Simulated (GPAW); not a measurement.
**STM contrast on Hf2COS MXene monolayer**

Wanted: filled- and empty-state images of Hf2COS MXene monolayer, with its work function.

Main program and level: GPAW 26.7.0; GPAW, PAW setups; layer in a repeated cell with vacuum, relaxation of atoms and in-plane cell, in the first sound run; inputs show where later runs differ.

## Step 1: Starting point

The cell holds 5 atoms: 1 S, 2 Hf, 1 C and 1 O. Cell: a = 3.289 Å, b = 3.289 Å, c = 19.587 Å, α = 90.0°, β = 90.0°, γ = 120.0°. Vacuum lies along c.

## Step 2: Relaxing the atoms

The atoms are relaxed first, since the surface dipole, and with it the work function, follows the positions of the outer layers.

Input file run.py:

```python
import json
import numpy as np
from ase import Atoms
from ase.filters import FrechetCellFilter
from ase.optimize import BFGS
from gpaw import GPAW, PW

slab = Atoms(
    ['S', 'Hf', 'C', 'Hf', 'O'],
    positions=[
        [-0.00000, 1.89891, 7.00000],
        [1.64450, 0.94945, 8.81240],
        [0.00000, 0.00000, 10.11015],
        [-0.00000, 1.89891, 11.40790],
        [1.64450, 0.94945, 12.58662]],
    cell=[[3.289, 0.0, 0.0], [-1.6445, 2.84836, 0.0], [0.0, 0.0, 19.5866]],
    pbc=[True, True, True])

slab.calc = GPAW(mode=PW(600), xc='PBE', kpts={'size': (12, 12, 1), 'gamma': True},
                 occupations={'name': 'fermi-dirac', 'width': 0.05}, nbands='160%',
                 convergence={'density': 1e-05}, maxiter=200,
                 symmetry={'tolerance': 1e-3}, txt='slab.txt')
result = {}
# The in-plane cell is free; stress needs a cell that repeats along all three vectors
path = []
opt = BFGS(FrechetCellFilter(slab, mask=[1, 1, 0, 0, 0, 1]), maxstep=0.2)
opt.attach(lambda: path.append((slab.get_potential_energy(), slab.positions.tolist(), slab.get_forces().tolist())))
result['relaxed'] = bool(opt.run(fmax=0.02, steps=45))
result['path'] = path
result['cell'] = slab.cell.tolist()
print('in-plane lattice', slab.cell.cellpar().round(4)[[0, 1, 5]])
energy = slab.get_potential_energy()
fermi = slab.calc.get_fermi_level()
v = slab.calc.get_electrostatic_potential().mean((0, 1)) - fermi
n = slab.calc.get_pseudo_density().mean((0, 1))
L = slab.cell[2, 2]
z = np.arange(len(v)) * L / len(v)
low, high = slab.positions[:, 2].min(), slab.positions[:, 2].max()
below, above = np.interp([low - 4.8, high + 4.8], z, v)
slopes = [np.interp(x, z, np.gradient(v, z)) for x in (low - 4.8, high + 4.8)]
eps = np.array([[slab.calc.get_eigenvalues(k, s) for k in range(len(slab.calc.get_ibz_k_points()))]
                for s in range(slab.calc.get_number_of_spins())]) - fermi
top, bottom = eps[eps < 0].max(), eps[eps > 0].min()
dipole = slab.get_dipole_moment()[2]
print(f'energy {energy:.4f} eV, Fermi level {fermi:.4f} eV, dipole {dipole:.5f} e A')
print(f'potential 4.8 A off the faces, from the Fermi level: lower {below:.4f} eV, upper {above:.4f} eV')
print(f'slope of the potential there: lower {slopes[0]:.5f}, upper {slopes[1]:.5f} eV/A')
print(f'nearest levels on the mesh: {top:.4f} and {bottom:.4f} eV')
print('magnetic moment', round(slab.get_magnetic_moment(), 3))
result.update(energy=energy, fermi=fermi, dipole=dipole, below=below, above=above, slopes=slopes, edges=[top, bottom],
              z=z.tolist(), v=v.tolist(), n=n.tolist(), positions=slab.positions.tolist(),
              forces=slab.get_forces(apply_constraint=False).tolist(), moments=slab.get_magnetic_moments().tolist())
json.dump(result, open('result.json', 'w'))
```

Started as:

```console
$ OMP_NUM_THREADS=1 OPENBLAS_NUM_THREADS=1 python run.py
```

The program printed:

```text
Step          Energy          fmax
BFGS:    0      -41.400031        4.287720
BFGS:    1      -41.782963        2.016437
BFGS:    2      -41.955221        0.653164
BFGS:    3      -41.970046        0.498251
BFGS:    4      -42.037398        0.498190
BFGS:    5      -42.049791        0.399902
BFGS:    6      -42.065645        0.108263
BFGS:    7      -42.066665        0.056527
BFGS:    8      -42.067132        0.045720
BFGS:    9      -42.067891        0.033882
BFGS:   10      -42.068407        0.021185
BFGS:   11      -42.068513        0.008683
in-plane lattice [  3.3434   3.3434 120.    ]
energy -42.0660 eV, Fermi level 0.1482 eV, dipole 0.11056 e A
potential 4.8 A off the faces, from the Fermi level: lower 5.6169 eV, upper 5.1117 eV
slope of the potential there: lower 0.10551, upper 0.10605 eV/A
nearest levels on the mesh: -0.1200 and 0.0170 eV
magnetic moment 0.0
```

Wall time 8 min (1 thread of INTEL XEON PLATINUM 8581C at 2.10GHz (Emerald Rapids), shared host); peak memory 0.46 GiB.

Numbers from this step:

```
dipole along the normal                    : 0.1106 e·Å
levels nearest the Fermi level on the mesh : -0.1200, 0.01701 eV from the Fermi level
```

The electrostatic potential energy of an electron (without an applied field's), less the Fermi level, planar mean oscillates, so the rows of the table below give means over windows of 0.5 Å about each position, cut where the curve ends. Its maxima inside the range that stand out by 2 % of the span (Å: eV): 7.87: -5.09, 9.62: -5.83, 10.58: -5.28. Its minima: 7.17: -16.1, 8.74: -20.5, 10.06: -9.53, 11.45: -21.1.

Table of electrostatic potential energy of an electron (without an applied field's), less the Fermi level, planar mean by z; means over each step:

| z (Å) | electrostatic potential energy of an electron (without an applied field's), less the Fermi level, planar mean (eV) |
| --- | --- |
| 0.0 | 5.38 |
| 0.5 | 5.42 |
| 1.0 | 5.47 |
| 1.5 | 5.52 |
| 2.0 | 5.58 |
| 2.5 | 5.63 |
| 3.0 | 5.68 |
| 3.5 | 5.74 |
| 4.0 | 5.79 |
| 4.5 | 5.83 |
| 5.0 | 5.84 |
| 5.5 | 5.70 |
| 6.0 | 4.77 |
| 6.5 | 0.259 |
| 7.0 | -11.9 |
| 7.5 | -10.2 |
| 8.0 | -6.61 |
| 8.5 | -16.2 |
| 9.0 | -17.2 |
| 9.5 | -7.51 |
| 10.0 | -8.33 |
| 10.5 | -6.19 |
| 11.0 | -12.0 |
| 11.5 | -20.1 |
| 12.0 | -14.7 |
| 12.5 | -9.10 |
| 13.0 | 1.30 |
| 13.5 | 4.13 |
| 14.0 | 4.67 |
| 14.5 | 4.81 |
| 15.0 | 4.88 |
| 15.5 | 4.93 |
| 16.0 | 4.99 |
| 16.5 | 5.04 |
| 17.0 | 5.09 |
| 17.5 | 5.14 |
| 18.0 | 5.20 |
| 18.5 | 5.25 |
| 19.0 | 5.30 |

The pseudo valence density, planar mean by z:

z (Å), pseudo valence density, planar mean (e/Å³) and a bar from the least value:
```
     0.00       0.00 
     0.52       0.00 
     1.05       0.00 
     1.57       0.00 
     2.10       0.00 
     2.62       0.00 
     3.15       0.00 
     3.67       0.00 
     4.20       0.00 
     4.72       0.00 
     5.25       0.01 
     5.77       0.03 #
     6.30       0.15 ####
     6.82       0.38 ##########
     7.34       0.43 ###########
     7.87       0.42 ###########
     8.39       0.70 ###################
     8.92       1.01 ###########################
     9.44       0.48 #############
     9.97       0.47 #############
    10.49       0.44 ############
    11.02       0.60 ################
    11.54       1.11 ##############################
    12.07       0.84 #######################
    12.59       0.68 ##################
    13.12       0.14 ####
    13.64       0.02 #
    14.17       0.00 
    14.69       0.00 
    15.21       0.00 
    15.74       0.00 
    16.26       0.00 
    16.79       0.00 
    17.31       0.00 
    17.84       0.00 
    18.36       0.00 
    18.89       0.00 
    19.41       0.00
```

The relaxation lowered the energy of the cell by 0.671 eV (energies extrapolated to zero smearing; the optimiser's log prints free energies). The largest force left on a free atom is 0.0087 eV/Å.

## Step 3: The slab's potential

With the geometry fixed, the planar mean of the potential gives the vacuum level on each side.

This step: GPAW, PAW setups; slab in vacuum (GPAW 26.7.0).

The cell differs from the one that the last finished run ended in (c 19.587 → 19.211 Å).

Input file run.py:

```python
import json
import numpy as np
from ase import Atoms
from ase.dft.stm import STM
from gpaw import GPAW, PW

slab = Atoms(
    ['S', 'Hf', 'C', 'Hf', 'O'],
    positions=[
        [0.00000, 1.93033, 7.00000],
        [1.67171, 0.96516, 8.59983],
        [0.00000, -0.00000, 9.92444],
        [0.00000, 1.93033, 11.30779],
        [1.67171, 0.96516, 12.21068]],
    cell=[[3.34342, 0.0, 0.0], [-1.67171, 2.89549, 0.0], [0.0, 0.0, 19.2107]],
    pbc=[True, True, False])

slab.calc = GPAW(mode=PW(500), xc='PBE', kpts={'size': (12, 12, 1), 'gamma': True},
                 occupations={'name': 'fermi-dirac', 'width': 0.05}, nbands='160%',
                 convergence={'density': 1e-05}, maxiter=200,
                 poissonsolver={'dipolelayer': 'xy'},
                 symmetry={'tolerance': 1e-3}, txt='slab.txt')
result = {}
energy = slab.get_potential_energy()
fermi = slab.calc.get_fermi_level()
v = slab.calc.get_electrostatic_potential().mean((0, 1)) - fermi
n = slab.calc.get_pseudo_density().mean((0, 1))
L = slab.cell[2, 2]
z = np.arange(len(v)) * L / len(v)
low, high = slab.positions[:, 2].min(), slab.positions[:, 2].max()
below, above = np.interp([low - 4.8, high + 4.8], z, v)
slopes = [np.interp(x, z, np.gradient(v, z)) for x in (low - 4.8, high + 4.8)]
eps = np.array([[slab.calc.get_eigenvalues(k, s) for k in range(len(slab.calc.get_ibz_k_points()))]
                for s in range(slab.calc.get_number_of_spins())]) - fermi
top, bottom = eps[eps < 0].max(), eps[eps > 0].min()
dipole = slab.get_dipole_moment()[2]
print(f'energy {energy:.4f} eV, Fermi level {fermi:.4f} eV, dipole {dipole:.5f} e A')
print(f'potential 4.8 A off the faces, from the Fermi level: lower {below:.4f} eV, upper {above:.4f} eV')
print(f'slope of the potential there: lower {slopes[0]:.5f}, upper {slopes[1]:.5f} eV/A')
print(f'nearest levels on the mesh: {top:.4f} and {bottom:.4f} eV')
print('magnetic moment', round(slab.get_magnetic_moment(), 3))
result.update(energy=energy, fermi=fermi, dipole=dipole, below=below, above=above, slopes=slopes, edges=[top, bottom],
              z=z.tolist(), v=v.tolist(), n=n.tolist(), positions=slab.positions.tolist(),
              forces=slab.get_forces(apply_constraint=False).tolist(), moments=slab.get_magnetic_moments().tolist())

# Images need the states of the whole zone, up to time reversal
slab.calc = slab.calc.fixed_density(symmetry={'point_group': False}, txt='states.txt', nbands='250%',
                                    convergence={'bands': 'CBM+1.8'})
stm = STM(slab)
result['stm'] = []
for bias in [-2.0, -1.0, 1.5]:
    height = high + 3.5
    current = stm.get_averaged_current(bias, height)
    x, y, h = stm.scan(bias, current)
    i, f = divmod(height / L * stm.ldos.shape[2], 1)
    I = abs((1 - f) * stm.ldos[:, :, int(i)] + f * stm.ldos[:, :, int(i) + 1])
    print(f'bias {bias} V: mean current at 3.5 A {current:.4e}, corrugation {np.ptp(h):.4f} A')
    result['stm'].append(dict(bias=bias, current=current, h=(h - high).tolist(), I=I.tolist()))
json.dump(result, open('result.json', 'w'))
```

The program printed:

```text
energy -41.7100 eV, Fermi level 0.2726 eV, dipole 0.07349 e A
potential 4.8 A off the faces, from the Fermi level: lower 6.0288 eV, upper 4.6525 eV
slope of the potential there: lower 0.00008, upper 0.00031 eV/A
nearest levels on the mesh: -0.1144 and 0.0154 eV
magnetic moment 0.0
bias -2.0 V: mean current at 3.5 A 1.4356e-06, corrugation 0.1635 A
bias -1.0 V: mean current at 3.5 A 5.7317e-07, corrugation 0.1393 A
bias 1.5 V: mean current at 3.5 A 2.2289e-06, corrugation 0.1129 A
```

Wall time 2.9 min (1 thread); peak memory 0.69 GiB.

This step gave:

```yaml
dipole_along_the_normal: 0.07349 e·Å
levels_nearest_the_fermi_level_on_the_mesh: -0.1144, 0.01538 eV from the Fermi level
upper_work_function: 4.653 eV
lower_work_function: 6.029 eV
corrugation_minus_2: 0.1635 Å
corrugation_minus_1: 0.1393 Å
corrugation_1p5: 0.1129 Å
```

The electrostatic potential energy of an electron (without an applied field's), less the Fermi level, planar mean oscillates, so the rows of the table below give means over windows of 0.5 Å about each position, cut where the curve ends. Its maxima inside the range that stand out by 2 % of the span (Å: eV): 2.31: 6.03, 7.68: -5.08, 9.51: -5.81, 10.37: -5.28. Its minima: 7.01: -16.1, 8.64: -20.4, 9.89: -9.58, 11.33: -21.2.

Electrostatic potential energy of an electron (without an applied field's), less the Fermi level, planar mean against z; means over each step:

| z (Å) | electrostatic potential energy of an electron (without an applied field's), less the Fermi level, planar mean (eV) |
| --- | --- |
| 0.0 | 5.59 |
| 0.5 | 5.99 |
| 1.0 | 6.03 |
| 1.5 | 6.03 |
| 2.0 | 6.03 |
| 2.5 | 6.03 |
| 3.0 | 6.03 |
| 3.5 | 6.03 |
| 4.0 | 6.03 |
| 4.5 | 6.01 |
| 5.0 | 5.94 |
| 5.5 | 5.61 |
| 6.0 | 3.92 |
| 6.5 | -3.38 |
| 7.0 | -14.1 |
| 7.5 | -7.24 |
| 8.0 | -9.11 |
| 8.5 | -18.8 |
| 9.0 | -13.5 |
| 9.5 | -6.65 |
| 10.0 | -8.32 |
| 10.5 | -6.56 |
| 11.0 | -16.0 |
| 11.5 | -19.0 |
| 12.0 | -13.4 |
| 12.5 | -4.96 |
| 13.0 | 2.79 |
| 13.5 | 4.32 |
| 14.0 | 4.59 |
| 14.5 | 4.64 |
| 15.0 | 4.65 |
| 15.5 | 4.65 |
| 16.0 | 4.65 |
| 16.5 | 4.65 |
| 17.0 | 4.65 |
| 17.5 | 4.65 |
| 18.0 | 4.65 |
| 18.5 | 4.65 |
| 19.0 | 4.85 |

Table of pseudo valence density, planar mean by z:

```
z (Å)  pseudo valence density, planar mean (e/Å³)
 0.00                                           0
 0.58                                           0
 0.96                                           0
 1.54                                           0
 2.11                                           0
 2.50                                      1.9e-6
 3.07                                      9.6e-6
 3.65                                      5.6e-5
 4.03                                      1.9e-4
 4.61                                     0.00120
 5.19                                     0.00781
 5.57                                      0.0274
 6.15                                       0.159
 6.72                                       0.388
 7.11                                       0.403
 7.68                                       0.422
 8.26                                       0.750
 8.64                                        1.07
 9.22                                       0.499
 9.80                                       0.469
10.37                                       0.430
10.76                                       0.519
11.33                                        1.12
11.91                                       0.846
12.29                                       0.807
12.87                                       0.175
13.45                                      0.0219
13.83                                     0.00582
14.41                                      8.5e-4
14.98                                      1.3e-4
15.37                                      4.1e-5
15.94                                      7.5e-6
16.52                                      1.7e-6
16.91                                           0
17.48                                           0
18.06                                           0
18.44                                           0
19.02                                           0
```

Tip height over the top atom over a1 and a2. Sample bias -2 V, constant current at the mean current 3.5 Å over the top atom.

Values in Å, 12 rows by 16 columns, each cell a mean:
```
3.45 3.47 3.47 3.48 3.48 3.50 3.52 3.51 3.52 3.51 3.49 3.48 3.48 3.48 3.46 3.45
3.48 3.48 3.47 3.46 3.46 3.47 3.47 3.47 3.48 3.47 3.46 3.46 3.47 3.48 3.49 3.48
3.51 3.48 3.46 3.46 3.45 3.44 3.43 3.44 3.46 3.46 3.46 3.48 3.51 3.53 3.55 3.54
3.52 3.50 3.48 3.46 3.44 3.41 3.42 3.44 3.47 3.49 3.50 3.53 3.54 3.55 3.55 3.55
3.54 3.52 3.48 3.45 3.43 3.43 3.44 3.47 3.51 3.54 3.55 3.55 3.54 3.53 3.55 3.55
3.53 3.52 3.49 3.46 3.45 3.46 3.48 3.51 3.53 3.53 3.54 3.54 3.53 3.54 3.54 3.54
3.54 3.52 3.48 3.46 3.46 3.49 3.53 3.54 3.53 3.53 3.54 3.55 3.55 3.54 3.53 3.54
3.53 3.49 3.46 3.46 3.47 3.51 3.55 3.55 3.54 3.54 3.56 3.56 3.55 3.54 3.54 3.55
3.51 3.48 3.47 3.48 3.51 3.54 3.55 3.53 3.54 3.55 3.55 3.55 3.54 3.53 3.55 3.55
3.49 3.48 3.48 3.50 3.54 3.55 3.54 3.53 3.54 3.54 3.54 3.54 3.53 3.54 3.55 3.54
3.46 3.46 3.47 3.51 3.55 3.55 3.55 3.55 3.53 3.53 3.54 3.55 3.55 3.55 3.53 3.49
3.44 3.45 3.47 3.50 3.52 3.53 3.55 3.54 3.53 3.54 3.54 3.53 3.52 3.51 3.48 3.45
```
Columns: a1 from 0 to 0.944; rows upwards: a2 from 0 to 0.944.

Local density of states summed over the bias window over a1 and a2. Sample bias -2 V, constant height 3.5 Å over the top atom.

Ten even steps from '_' (1.10 × 1e-6 arbitrary) to '@' (1.72 × 1e-6 arbitrary):
```
..::----====++********++====----::..
----::::::--==++==++==--::::::----::
==--::....::--------::....::--==++++
++==::..................::==++**##**
**==--::....____....::--==**##%%%%##
**++==--..______..--==++**##########
##**++--..____..--++**##############
##**==--......--==**########**######
##**++--....--++**##################
##**==::..::==**########%%%%%%######
##++--....--++########%%@@@@%%######
**==::..::==**######%%@@@@@@%%######
**==::::==**########%%@@@@%%########
++--::--++######**##%%%%%%##**######
==----==**%%####################%%**
--::--++##%%##################%%##++
....::++**####################**++::
__..--==++****##########****++==--..
```
Columns: a1 from 0 to 0.944; rows upwards: a2 from 0 to 0.944.

(Continued in part 2 of 2.)

[Logs are printed without paths, hosts, clocks, repeated set-up lines and the standing remarks that a program may print on its own settings, such as how far it seeks lower states.]

[Hosts, paths, dates, database ids (printed as entryN), source tags and the programs' standing remarks are cut or masked in the printed files.]
